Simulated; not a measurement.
# Pb on W(110), ontop start, 2x2 cell: work function, bands and core levels, part 2 of 4

What would XPS and UPS show for Pb on W(110), ontop start, 2x2 cell?

DFT, PBE, plane-wave PAW, scalar-relativistic; PAW set soft_1 (the session's first sound run).

So far, work function, upper face (eV): step 2 (the clean face) 4.85; step 3 (relaxing the atoms) 4.30.

## Step 4: Bands by layer

This is the main run. States are solved along the surface zone's path and weighed by where they lie along the normal, since photoemission sees the top layers. The cell holds 4 small cells, so the bands are unfolded.

input.yaml reads:

```yaml
crystal:
  lattice:
    - [6.34, 0.0, 0.0]
    - [3.17, 4.4830569927, 0.0]
    - [0.0, 0.0, 24.3745854891]
  atoms:
    - { symbol: Pb, position: [0.2461673329, 0.0, 0.6807370307] }
    - { symbol: W, position: [-0.0102299751, 0.0, 0.5819188264] }
    - { symbol: W, position: [0.5076082703, 0.0, 0.5820993101] }
    - { symbol: W, position: [0.000385329, 0.4969410761, 0.5836892091] }
    - { symbol: W, position: [0.4973264051, 0.5030589239, 0.5836892091] }
    - { symbol: W, position: [0.7494548335, 0.49992669, 0.4925652448] }
    - { symbol: W, position: [0.2493815236, 0.50007331, 0.4925652448] }
    - { symbol: W, position: [0.7492661427, 0.0, 0.4919452471] }
    - { symbol: W, position: [0.2495765591, 0.0, 0.4925129201] }
    - { symbol: W, position: [0.0, 0.0, 0.399659248] }
    - { symbol: W, position: [0.5, 0.0, 0.399659248] }
    - { symbol: W, position: [0.0, 0.5, 0.399659248] }
    - { symbol: W, position: [0.5, 0.5, 0.399659248] }
    - { symbol: W, position: [0.75, 0.5, 0.30769754] }
    - { symbol: W, position: [0.25, 0.5, 0.30769754] }
    - { symbol: W, position: [0.75, 0.0, 0.30769754] }
    - { symbol: W, position: [0.25, 0.0, 0.30769754] }
kpoints:
  mp_grid: { grid: [8, 8, 1] }
scf:
  occupations: { method: fermi_dirac, width: 0.05 }
  n_extra_bands: 19
hamiltonian:
  xc: pbe
  pseudopotentials: { kind: paw, paw: { folder: soft_1 } }
output:
  forces: true
  write_potential: true
  volumetric_format: []
  dos:
    projected:
      site_lists:
        adsorbate: [0]
        layer_1: [1, 2, 3, 4]
        layer_2: [5, 6, 7, 8]
        layer_3: [9, 10, 11, 12]
        other_layers: [13, 14, 15, 16]
    de: 0.05
    e_range: [-30, 12]
    method: { smearing: { sigma: 0.15, scheme: gaussian } }
  eigenstates:
    kpoints:
      - [0.0, 0.0, 0.0]
      - [-0.125, 0.0, 0.0]
      - [-0.25, 0.0, 0.0]
      - [-0.375, 0.0, 0.0]
      - [0.5, 0.0, 0.0]
      - [0.375, 0.0, 0.0]
      # [... 20 more points ...]
      - [-0.14285714, 0.14285714, 0.0]
      - [-0.07142857, 0.07142857, 0.0]
    e_range: [-8.0, 4.0]
    unfold:
      supercell_matrix: [[2, 0, 0], [0, 2, 0], [0, 0, 1]]
      layers:
        axis: 3
        edges: [0.143592, 0.362057, 0.445692, 0.542742, 0.632212, 0.844841]
efield:
  axis: 3
  dipole_correction: true
```

On the command line:

```console
dft run input.yaml --threads 8 --pin off --max-ram 40960MiB --backend cuda --events-out ev --progress --plain --runs-dir out
```

Numbers of over 12 decimals in the logs are rounded to 6 here.

Log:

```text
[...]
Crystal: 17 atoms, lattice volume = 692.789 Å³
Basis set: ecut = 420 eV, 13537 PW (Γ), exchange–correlation on 90×80×360 points (8 copies of the dense FFT grid, shifted against one another)
Bands: 138, of which v1, the nominal top of the filled ones, is band 119 counted from 1 (118 counted from 0)
Symmetry: 2 space group operations
[...]
k-points: 21 of 64 (time reversal used)
[...]
SCF iter   1: F=—  HF=-178080.286256 eV  |F-HF|=—  |Δ(HF+E_count)|=         —  Δρ=4.10e-2  dr2=6.25e1  ethr=3.10e-3  p=0.000 e·Å  D=6.95e-8 V/Å  ΔV_dip=-0.00 eV  dr2_dipole=3.52e-1  V_vac-E_F(+/−)=6.94/6.94 eV  ⟨swp⟩=9.3  Hψ=14299  notcnv=0
[...]
SCF iter   6: F=—  HF=-178073.010649 eV  |F-HF|=—  |Δ(HF+E_count)|=   2.95e-3  Δρ=2.53e-4  dr2=1.39e-3  ethr=2.03e-6  p=0.104 e·Å  D=2.71e-2 V/Å  ΔV_dip=-0.66 eV  dr2_dipole=4.82e-5  V_vac-E_F(+/−)=4.31/4.97 eV  ⟨swp⟩=3.1  Hψ=5014  notcnv=0  defer=53
[...]
SCF iter  10: F=—  HF=-178073.012880 eV  |F-HF|=—  |Δ(HF+E_count)|=   9.28e-7  Δρ=6.66e-6  dr2=6.71e-7  ethr=1.13e-9  p=0.095 e·Å  D=2.47e-2 V/Å  ΔV_dip=-0.60 eV  dr2_dipole=2.56e-8  V_vac-E_F(+/−)=4.30/4.91 eV  ⟨swp⟩=2.8  Hψ=4469  notcnv=0  defer=53
[...]
SCF 1 converged in 12 iterations: F = -178073.012880 eV  dr2 = 1.46e-8
[...]
SCF converged after 12 iterations
[...]
```

Run time: 6.4 s. Hardware: 1 × NVIDIA GB200 with 8 threads of Arm Neoverse V2, shared host; peak memory 3 GiB; 21 s of CPU time.

Reading the cycles: dr2 is the Hartree energy of the density residual (eV), the measure of convergence; HF is the Harris–Foulkes estimate of the energy, which meets the free energy F at convergence.

Numbers from this step:

- Fermi energy: 5.997 eV
- share of occupied states in no projected shell: 0.0201 of the occupied states in the window
- DOS at the Fermi level: 11.70 states/eV/cell

A(k,E), total over k along the path and E. Zero: Fermi level.

Values in eV⁻¹, 12 rows by 16 columns, each cell a mean:
```
1.23 1.23 1.19 2.21 2.87 3.60 3.10 1.01 1.31 1.29 2.38 3.09 2.60 1.27 1.05 1.72
1.45 0.49 1.42 1.31 3.59 2.10 1.56 1.29 0.66 1.41 1.19 2.31 1.59 1.67 1.49 1.81
0.88 0.91 2.22 2.49 3.81 2.26 0.54 1.23 0.76 2.45 2.75 1.62 0.99 2.35 2.62 0.71
1.96 2.27 3.05 4.83 4.37 1.59 1.48 1.78 2.56 3.30 4.71 4.10 2.62 1.41 1.65 2.07
0.86 3.56 3.44 1.66 2.67 1.50 1.09 1.16 3.99 3.07 1.85 3.34 2.48 1.95 2.65 0.89
3.17 3.40 1.98 1.62 1.32 1.86 1.62 3.38 3.09 1.83 1.58 2.25 3.81 2.56 2.51 2.85
1.83 0.52 0.71 0.81 0.34 1.50 0.97 1.59 0.43 0.81 0.73 0.31 1.84 3.15 3.13 2.07
1.57 1.51 0.19 0.11 0.90 2.51 2.78 1.51 1.28 0.16 0.12 1.12 2.16 3.70 2.32 2.04
1.16 1.11 1.28 0.15 1.59 1.81 2.01 1.22 1.30 0.87 0.40 1.22 1.51 0.34 1.01 1.12
2.34 1.42 1.17 2.17 0.76 1.04 1.87 2.34 1.01 1.56 1.95 0.91 0.58 0.07 0.11 1.87
0.15 0.67 0.88 0.32 0.76 0.33 0.11 0.17 0.85 0.71 0.47 0.93 0.08 0.04 0.05 0.10
0.08 0.49 0.46 1.01 0.49 0.06 0.07 0.07 0.56 0.59 0.85 0.51 0.03 0.02 0.03 0.07
```
Columns: k along the path (Å⁻¹) from 0 to 6.15 (not evenly spaced); rows upwards: E (eV) from -7.7 to 1.29.

A(k,E), top over k along the path and E. Zero: Fermi level.

Values in eV⁻¹, 12 rows by 16 columns, each cell a mean:
```
0.216 0.138 0.091 0.104 0.077 0.093 0.164 0.204 0.123 0.087 0.106 0.094 0.115 0.061 0.083 0.175
0.268 0.090 0.107 0.176 0.096 0.083 0.245 0.216 0.083 0.126 0.156 0.099 0.151 0.070 0.101 0.314
0.161 0.158 0.211 0.258 0.162 0.108 0.123 0.197 0.134 0.240 0.257 0.165 0.111 0.170 0.177 0.139
0.121 0.199 0.164 0.135 0.184 0.196 0.070 0.113 0.223 0.140 0.144 0.184 0.137 0.125 0.122 0.118
0.056 0.119 0.091 0.030 0.108 0.096 0.046 0.072 0.119 0.082 0.034 0.102 0.102 0.073 0.081 0.038
0.046 0.056 0.049 0.042 0.058 0.067 0.021 0.049 0.056 0.046 0.043 0.070 0.068 0.036 0.040 0.040
0.010 0.013 0.015 0.011 0.027 0.024 0.009 0.010 0.015 0.013 0.012 0.024 0.030 0.028 0.025 0.012
0.020 0.020 0.022 0.024 0.024 0.018 0.024 0.020 0.020 0.023 0.024 0.028 0.027 0.019 0.019 0.026
0.020 0.032 0.025 0.009 0.020 0.020 0.010 0.023 0.032 0.020 0.012 0.019 0.010 0.005 0.011 0.014
0.034 0.018 0.021 0.052 0.011 0.011 0.027 0.032 0.015 0.029 0.045 0.011 0.012 0.007 0.006 0.029
0.011 0.020 0.023 0.011 0.016 0.013 0.005 0.016 0.017 0.021 0.015 0.012 0.005 0.003 0.008 0.009
0.034 0.015 0.026 0.071 0.012 0.011 0.029 0.028 0.017 0.035 0.060 0.015 0.004 0.003 0.008 0.031
```
Columns: k along the path (Å⁻¹) from 0 to 6.15 (not evenly spaced); rows upwards: E (eV) from -7.7 to 1.29.

A(k,E), middle over k along the path and E. Zero: Fermi level.

Values in eV⁻¹, 12 rows by 16 columns, each cell a mean:
```
0.21 0.21 0.29 0.50 0.61 0.85 0.67 0.17 0.25 0.29 0.54 0.74 0.62 0.37 0.28 0.31
0.19 0.07 0.26 0.23 0.70 0.39 0.29 0.17 0.11 0.26 0.21 0.49 0.21 0.22 0.25 0.24
0.14 0.11 0.49 0.62 0.75 0.41 0.10 0.18 0.12 0.54 0.66 0.33 0.16 0.22 0.21 0.11
0.55 0.30 0.64 1.25 1.13 0.28 0.31 0.51 0.30 0.77 1.19 0.72 0.48 0.15 0.25 0.57
0.21 0.92 0.85 0.31 0.80 0.43 0.24 0.28 1.04 0.72 0.39 0.99 0.49 0.41 0.53 0.23
0.72 1.05 0.60 0.45 0.44 0.51 0.51 0.80 1.00 0.53 0.46 0.73 0.83 0.53 0.75 0.63
0.61 0.17 0.28 0.32 0.09 0.28 0.26 0.53 0.14 0.32 0.29 0.09 0.65 1.06 1.05 0.66
0.32 0.39 0.04 0.02 0.24 0.64 0.39 0.32 0.34 0.04 0.02 0.31 0.77 1.40 0.81 0.42
0.24 0.21 0.30 0.03 0.38 0.69 0.75 0.24 0.26 0.21 0.10 0.29 0.53 0.13 0.39 0.35
0.92 0.46 0.21 0.42 0.19 0.40 0.76 0.91 0.30 0.28 0.36 0.23 0.22 0.02 0.04 0.74
0.05 0.25 0.26 0.07 0.26 0.12 0.04 0.06 0.30 0.21 0.12 0.32 0.02 0.01 0.01 0.03
0.01 0.19 0.16 0.36 0.18 0.01 0.01 0.01 0.21 0.20 0.30 0.18 0.01 0.01 0.01 0.01
```
Columns: k along the path (Å⁻¹) from 0 to 6.15 (not evenly spaced); rows upwards: E (eV) from -7.7 to 1.29.

A(k,E), bottom over k along the path and E. Zero: Fermi level.

Ten even steps from '_' (0.00 eV⁻¹) to '@' (2.33 eV⁻¹), each cell a mean:
```
..__..__..::..--..====++==..__..__..::..::==::--..______..::
--..__--__..----==**--==::--__..::__::--==--====::____..==--
..::____......::++==::..::::..__....::....--==::::..__::::..
__::....--::::..**::::::..__--__..==::::..--____::##==----__
__....__..----======--______::____::----++______::==**++..__
____==..==::..++**##--________==::==::::==..__..**....::____
--..::**--==####++....::::::__==++--++****@@++++..::--::..--
..::::******++====________..::--********======--....--::..__
__..------........::__....__..----::..__::..==--..------..__
..----::::::::....::::..__::==--::::::::..::--++====--::==::
++==--::__________......::++==--..__________------....::--++
--..______________....__..::..________________..::--::::::--
__________________..--::..____________________....::----..__
__..::____________::::==--__::..____________::..::--::..::..
++--::::________--..----++==::::..________..__::::____..::++
__....::::__________....____....::..______::....________..__
________::..__::....__....________--____--__..__________..__
........__--::::..______........____----..__..____________..
______....__::__________________..__....__..________________
________..____..__________________..____..__________________
__________..::..____________________::::____________________
____________________________________________________________
```
Columns: k along the path (Å⁻¹) from 0 to 6.15 (not evenly spaced); rows upwards: E (eV) from -7.7 to 1.29.

Peaks of A(k,E) at the labelled points: for each region the eleven nearest the zero at most, each over 6 % of that point's highest, less those above the energy where the solved bands run out; weight and spread sum the levels within three half widths or 0.3 eV, so near peaks share levels. Peaks of the spectral function, the first 40 of 170 rows:

```csv
point,weight on,E (eV),A (1/eV),weight near the peak,rms spread of levels (eV)
"(½,0)",total,-4.66,6.417,1.995,0.043
"(½,0)",total,-3.3,8.093,1.994,0.008
"(½,0)",total,-2.88,8.075,1.978,0.014
"(½,0)",total,-1.36,5.721,1.992,0.083
"(½,0)",total,-0.32,0.521,0.074,0
"(½,0)",total,0.12,2.63,0.875,0.055
"(½,0)",total,0.16,2.621,0.875,0.055
"(½,0)",total,0.68,3.221,1.374,0.124
"(½,0)",total,1.32,1.931,0.44,0.067
"(½,0)",top,-4.7,0.085,0.025,0.053
"(½,0)",top,-2.88,0.129,0.032,0.018
"(½,0)",top,-1.54,0.274,0.117,0.094
"(½,0)",top,-1.36,0.256,0.127,0.129
"(½,0)",top,-0.32,0.195,0.038,0
"(½,0)",top,0.18,0.84,0.282,0.07
"(½,0)",top,0.62,0.357,0.101,0.055
"(½,0)",top,0.96,0.157,0.065,0.126
"(½,0)",top,1.32,0.566,0.142,0.033
"(½,0)",middle,-5.78,3.023,0.813,0.031
"(½,0)",middle,-4.66,1.197,0.366,0.042
"(½,0)",middle,-3.3,2.742,0.686,0.008
"(½,0)",middle,-2.88,1.515,0.358,0.011
"(½,0)",middle,-1.34,1.57,0.543,0.086
"(½,0)",middle,0.16,0.406,0.133,0.056
"(½,0)",middle,0.7,0.437,0.191,0.129
"(½,0)",middle,1.32,0.439,0.098,0.053
"(½,0)",bottom,-5.78,0.984,0.256,0.023
"(½,0)",bottom,-4.64,2.597,0.696,0.028
"(½,0)",bottom,-3.3,1.579,0.375,0.008
"(½,0)",bottom,-2.88,2.857,0.711,0.011
"(½,0)",bottom,-1.36,1.347,0.45,0.074
"(½,0)",bottom,0.18,0.553,0.161,0.062
"(½,0)",bottom,0.72,1.404,0.567,0.111
"(½,0)",bottom,1.3,0.594,0.126,0.027
Γ,total,-1.8,4.697,1.972,0.123
Γ,total,-1.56,5.787,4.025,0.182
Γ,total,-1.36,8.51,3.99,0.162
Γ,total,-1.12,4.847,2.674,0.122
Γ,total,-0.66,4.405,0.983,0
Γ,total,-0.32,3.705,0.819,0
```

The DOS has structure finer than the step of the table below, so its rows give means over 1 eV, whole bins alone (the curve runs from -18.3 to 1.07 eV). Peaks (eV: height): total -16.3: 35.0, -4.4: 19.2, -2.5: 23.5, -1.5: 23.9; W 5d -4.4: 15.5, -3.0: 22.3, -1.5: 19.8; W 6s -8.2: 1.62, -5.7: 4.95, -4.5: 3.30, -1.4: 1.90; W 6p* -4.4: 0.383, -1.5: 1.01, 0.6: 1.22; Pb 6p -1.4: 1.05, -0.4: 1.26.

* holds the states left over by the projection beside any projected weight of its own. Table of DOS by E, zero at the Fermi level; means over each step; values in states/eV/cell:

```csv
E (eV),total,W 5d,W 6s,W 6p*,Pb 6p,Pb 6s,Pb 5d
-17,0.734,0.00140,6.3e-4,7.7e-5,2.3e-5,0,0.732
-16,9.27,0.0193,0.00791,0.00103,3.2e-4,2.9e-5,9.24
-15,0,0,0,0,0,0,0
-14,0,0,0,0,0,0,0
-13,0,0,0,0,0,0,0
-12,0,0,0,0,0,0,0
-11,0,0,0,0,0,0,0
-10,1.0e-4,0,9.1e-5,0,0,9.0e-6,0
-9,0.705,0.0168,0.509,0.00863,0.00515,0.166,3.9e-4
-8,2.54,0.156,1.11,0.0374,0.0171,1.22,0.00137
-7,2.05,0.256,1.60,0.0632,0.00191,0.122,2.0e-4
-6,6.41,3.11,3.06,0.139,0.0150,0.0816,9.6e-4
-5,12.1,8.84,2.92,0.230,0.0464,0.0649,0.00219
-4,12.3,10.4,1.48,0.260,0.0553,0.0365,0.00256
-3,20.7,19.5,0.498,0.452,0.136,0.0400,0.00321
-2,21.4,18.5,1.44,0.815,0.512,0.0739,0.00446
-1,15.6,12.4,1.41,0.785,0.947,0.0584,0.00379
0,12.3,9.51,0.910,1.03,0.864,0.0159,0.00198
```

Sums over each group's atoms; a table of it gives point samples, which can step over narrow peaks. Table of DOS of the group by E, zero at the Fermi level; 7 of 11 lines; values in states/eV:

```csv
E (eV),other layers: W 5d,layer 1: W 5d,layer 3: W 5d,layer 2: W 5d,other layers: W 6s,layer 1: W 6s,layer 3: W 6s
-17,0,0,0,0,0,0,0
-16,0,0.00733,0,2.8e-5,0,0.00276,0
-15,0,0,0,0,0,0,0
-14,0,0,0,0,0,0,0
-13,0,0,0,0,0,0,0
-12,0,0,0,0,0,0,0
-11,0,0,0,0,0,0,0
-10,0,0,0,0,0,0,0
-9,5.2e-4,0.00807,7.3e-4,6.4e-4,0.0404,0.165,0.181
-8,0.00709,0.136,0.00739,0.0134,0.139,0.228,0.455
-7,0.0390,0.0575,0.0658,0.0854,0.359,0.173,0.541
-6,0.349,0.347,0.879,0.808,0.621,0.488,0.852
-5,1.03,1.22,2.90,2.97,0.757,0.756,0.633
-4,2.22,2.19,2.91,2.79,0.484,0.442,0.171
-3,4.28,4.53,6.59,6.61,0.152,0.158,0.0744
-2,4.97,5.30,3.83,3.79,0.392,0.456,0.303
-1,3.83,3.57,1.54,1.79,0.738,0.388,0.145
0,3.42,2.86,1.63,1.33,0.477,0.180,0.138
```

Simulated valence spectra by photon energy, shown to 13 eV, since a deeper line would dwarf them at some energies; the 100 % can be that line's tail at the edge; this run's widths, added to any smearing of the DOS itself: Gaussian 0.45 eV, Lorentzian 0.2 eV plus 0.05 an eV of depth. The intensity by binding energy, zero at the Fermi level; values in % of the maximum within 13 eV:

```csv
binding energy (eV),21.2 eV,60 eV,1486.7 eV,8047.8 eV
-1.0,2.56,2.93,2.63,2.86
-0.5,5.57,5.94,5.58,6.09
0.0,28.7,28.8,28.1,31.0
0.5,54.5,55.0,52.8,58.2
1.0,66.3,67.3,65.3,70.8
1.5,90.1,91.3,89.3,94.7
2.0,94.4,96.0,93.9,97.0
2.5,98.4,98.9,98.3,99.0
3.0,95.7,94.9,95.7,95.1
3.5,64.8,64.4,65.3,65.7
4.0,55.2,55.2,56.7,60.0
4.5,57.3,57.2,59.9,66.4
5.0,43.1,42.9,46.0,53.8
5.5,30.6,30.6,34.0,43.0
6.0,17.1,17.7,20.3,29.1
6.5,7.41,8.51,10.0,17.3
7.0,4.16,5.49,6.49,12.9
7.5,2.90,4.37,5.15,11.5
8.0,2.91,4.52,6.07,15.8
8.5,2.42,4.25,5.43,14.5
9.0,1.32,3.48,3.03,7.11
9.5,0.849,3.33,1.92,3.59
10.0,0.641,3.52,1.57,2.41
10.5,0.521,3.92,1.49,2.05
11.0,0.439,4.50,1.53,1.98
11.5,-,5.33,1.66,2.06
12.0,-,6.49,1.89,2.28
12.5,-,8.16,2.27,2.68
```

Maxima picked by a test of local sharpness, so broad peaks and shoulders can be missing; peaks within 0.45 eV of a curve's cut are left out. Valence peaks, by row:

```csv
photon energy (eV),binding energy (eV),height (% of the maximum within 13 eV),main shell,its share (%)
21.2,4.35,58.27,W 5d,99.17
21.2,2.7,100,W 5d,98.91
21.2,1.8,94.96,W 5d,97.05
60,16.3,389.4,Pb 5d,99.94
60,4.35,58.12,W 5d,97.43
60,2.7,100,W 5d,98.52
60,1.8,96.73,W 5d,97.51
1487,16.3,95.8,Pb 5d,99.76
1487,8.2,6.385,Pb 6s,44.2
1487,4.4,60.66,W 5d,94.74
1487,2.7,100,W 5d,98.23
1487,1.8,94.29,W 5d,96.46
8048,16.3,109.3,Pb 5d,99.74
8048,8.2,17.17,Pb 6s,59.79
8048,4.45,66.79,W 5d,81.91
8048,2.7,100,W 5d,94.01
8048,1.75,98.64,W 5d,87.87
```

[end of part 2 of 4]

[Logs are printed without paths, hosts, clocks, repeated set-up lines and the standing remarks that a program may print on its own settings, such as how far it seeks lower states.]

[Hosts, paths, dates, database ids (printed as entryN), source tags and the programs' standing remarks are cut or masked in the printed files.]

[Maps of the electrostatic potential energy from the program leave out the sawtooth potential of an applied field or a dipole correction, so their vacuum need not be flat; work functions include it.]
